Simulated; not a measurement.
## A hypothetical structure for FeCu2

The structure is tetragonal, space group I4/mmm (No. 139). Conventional cell: a = 2.540 Å, b = 2.540 Å, c = 11.101 Å, α = 90.00°, β = 90.00°, γ = 90.00°. Nearest to Cu lie 8 Cu at 2.54 to 2.58 Å and 4 Fe at 2.58 Å. Fe has 4 Fe at 2.54 Å and 8 Cu at 2.58 Å nearest. Farther neighbours are not listed.

```
Cu Fe
1.0
    -1.26982    1.26982    5.55030
     1.26982   -1.26982    5.55030
     1.26982    1.26982   -5.55030
Cu Fe
2 1
Cartesian
  0.0000 0.0000 7.4007
  0.0000 0.0000 3.6999
  0.0000 0.0000 0.0000
```

```
method               : DFT, PBE, plane-wave PAW, files of the set soft_1, scalar-relativistic, ferromagnetic start, cell and ions relaxed at zero pressure; PAW set soft_1
program              : unnamed code
settings             : cutoff 420 eV, 12×12×12 k-mesh, Fermi-Dirac occupations, smearing width 0.05 eV, collinear spin, PAW set soft 1, starting moments 0.6 0.6 3 μB
cost                 : 1 run, 89 s in all on 4 threads of AMD EPYC 9R14 (Zen 4), shared host (the runs of this entry)
notes                : The run is spin-polarised, with a total moment of 2.67 μB a cell (absolute 2.98).
space group, relaxed : I4/mmm
conventional cell    : a = 2.540, b = 2.540, c = 11.101 Å; α = 90.0°, β = 90.0°, γ = 90.0°
volume per atom      : 11.93 Å³ (guess 12.66)
total moment         : 2.67 μB in the cell of 3 atoms
```

FeCu2 relaxes to I4/mmm with a = 2.540, b = 2.540 and c = 11.101 Å. The guessed volume was 6 % too large.

### A hypothetical structure for Tl3FeSn

Symmetry: I-4m2, No. 119, tetragonal system. The conventional cell has a = 3.766 Å, b = 3.766 Å, c = 19.503 Å, α = 90.00°, β = 90.00°, γ = 90.00°. Tl has 4 Fe at 2.66 Å and 4 Tl at 3.38 Å nearest. Nearest to Tl lie 4 Sn at 3.37 Å and 6 Tl at 3.38 to 3.77 Å and 2 Fe at 3.38 Å. Nearest to Sn lie 8 Tl at 3.37 Å. Nearest to Fe lie 4 Tl at 2.66 Å. Farther neighbours are not listed.

```
method               : DFT, PBE, plane-wave PAW, files of the set soft_1, scalar-relativistic, ferromagnetic start, cell and ions relaxed at zero pressure; PAW set soft_1
program              : unnamed code
settings             : cutoff 420 eV, 8×8×8 k-mesh, Fermi-Dirac occupations, smearing width 0.05 eV, collinear spin, PAW set soft 1, starting moments 0 0 0 0 3 μB
cost                 : 1 run, 4.6 min in all on 4 threads of AMD EPYC 9R14 (Zen 4), shared host (the runs of this entry)
notes                : The run is spin-polarised, with a total moment of 2.60 μB a cell (absolute 3.08). Spin-orbit coupling is left out, which can matter for elements this heavy.
space group, relaxed : I-4m2
conventional cell    : a = 3.766, b = 3.766, c = 19.503 Å; α = 90.0°, β = 90.0°, γ = 90.0°
volume per atom      : 27.66 Å³ (guess 24.40)
total moment         : 2.60 μB in the cell of 5 atoms
```

Tl3FeSn relaxes to I-4m2 with a = 3.766, b = 3.766 and c = 19.503 Å. The guessed volume was 12 % too small.

**Zn2Fe, from a guessed structure to a relaxed one**

It takes space group Fm-3m (No. 225, cubic). Conventional cell: a = 5.807 Å, b = 5.807 Å, c = 5.807 Å, α = 90.00°, β = 90.00°, γ = 90.00°. Zn has 4 Fe at 2.51 Å nearest. Fe has 8 Zn at 2.51 Å nearest. Farther neighbours are not listed.

```
method               : DFT, PBE, plane-wave PAW, files of the set soft_1, scalar-relativistic, ferromagnetic start, cell and ions relaxed at zero pressure; PAW set soft_1
program              : unnamed code
settings             : cutoff 420 eV, 9×9×9 k-mesh, Fermi-Dirac occupations, smearing width 0.05 eV, collinear spin, PAW set soft 1, starting moments 0 0 3 μB
cost                 : 1 run, 9.9 s in all on 4 threads of AMD EPYC 9R14 (Zen 4), shared host (the runs of this entry)
notes                : The run is spin-polarised, with a total moment of 2.40 μB a cell (absolute 2.79).
space group, relaxed : Fm-3m
conventional cell    : a = 5.807, b = 5.807, c = 5.807 Å; α = 90.0°, β = 90.0°, γ = 90.0°
volume per atom      : 16.32 Å³ (guess 11.96)
total moment         : 2.40 μB in the cell of 3 atoms
```

Zn2Fe relaxes to Fm-3m with a = 5.807, b = 5.807 and c = 5.807 Å. The guessed volume was 27 % too small.

[Logs are printed without paths, hosts, clocks, repeated set-up lines and the standing remarks that a program may print on its own settings, such as how far it seeks lower states.]

[Hosts, paths, dates, database ids (printed as entryN), source tags and the programs' standing remarks are cut or masked in the printed files.]
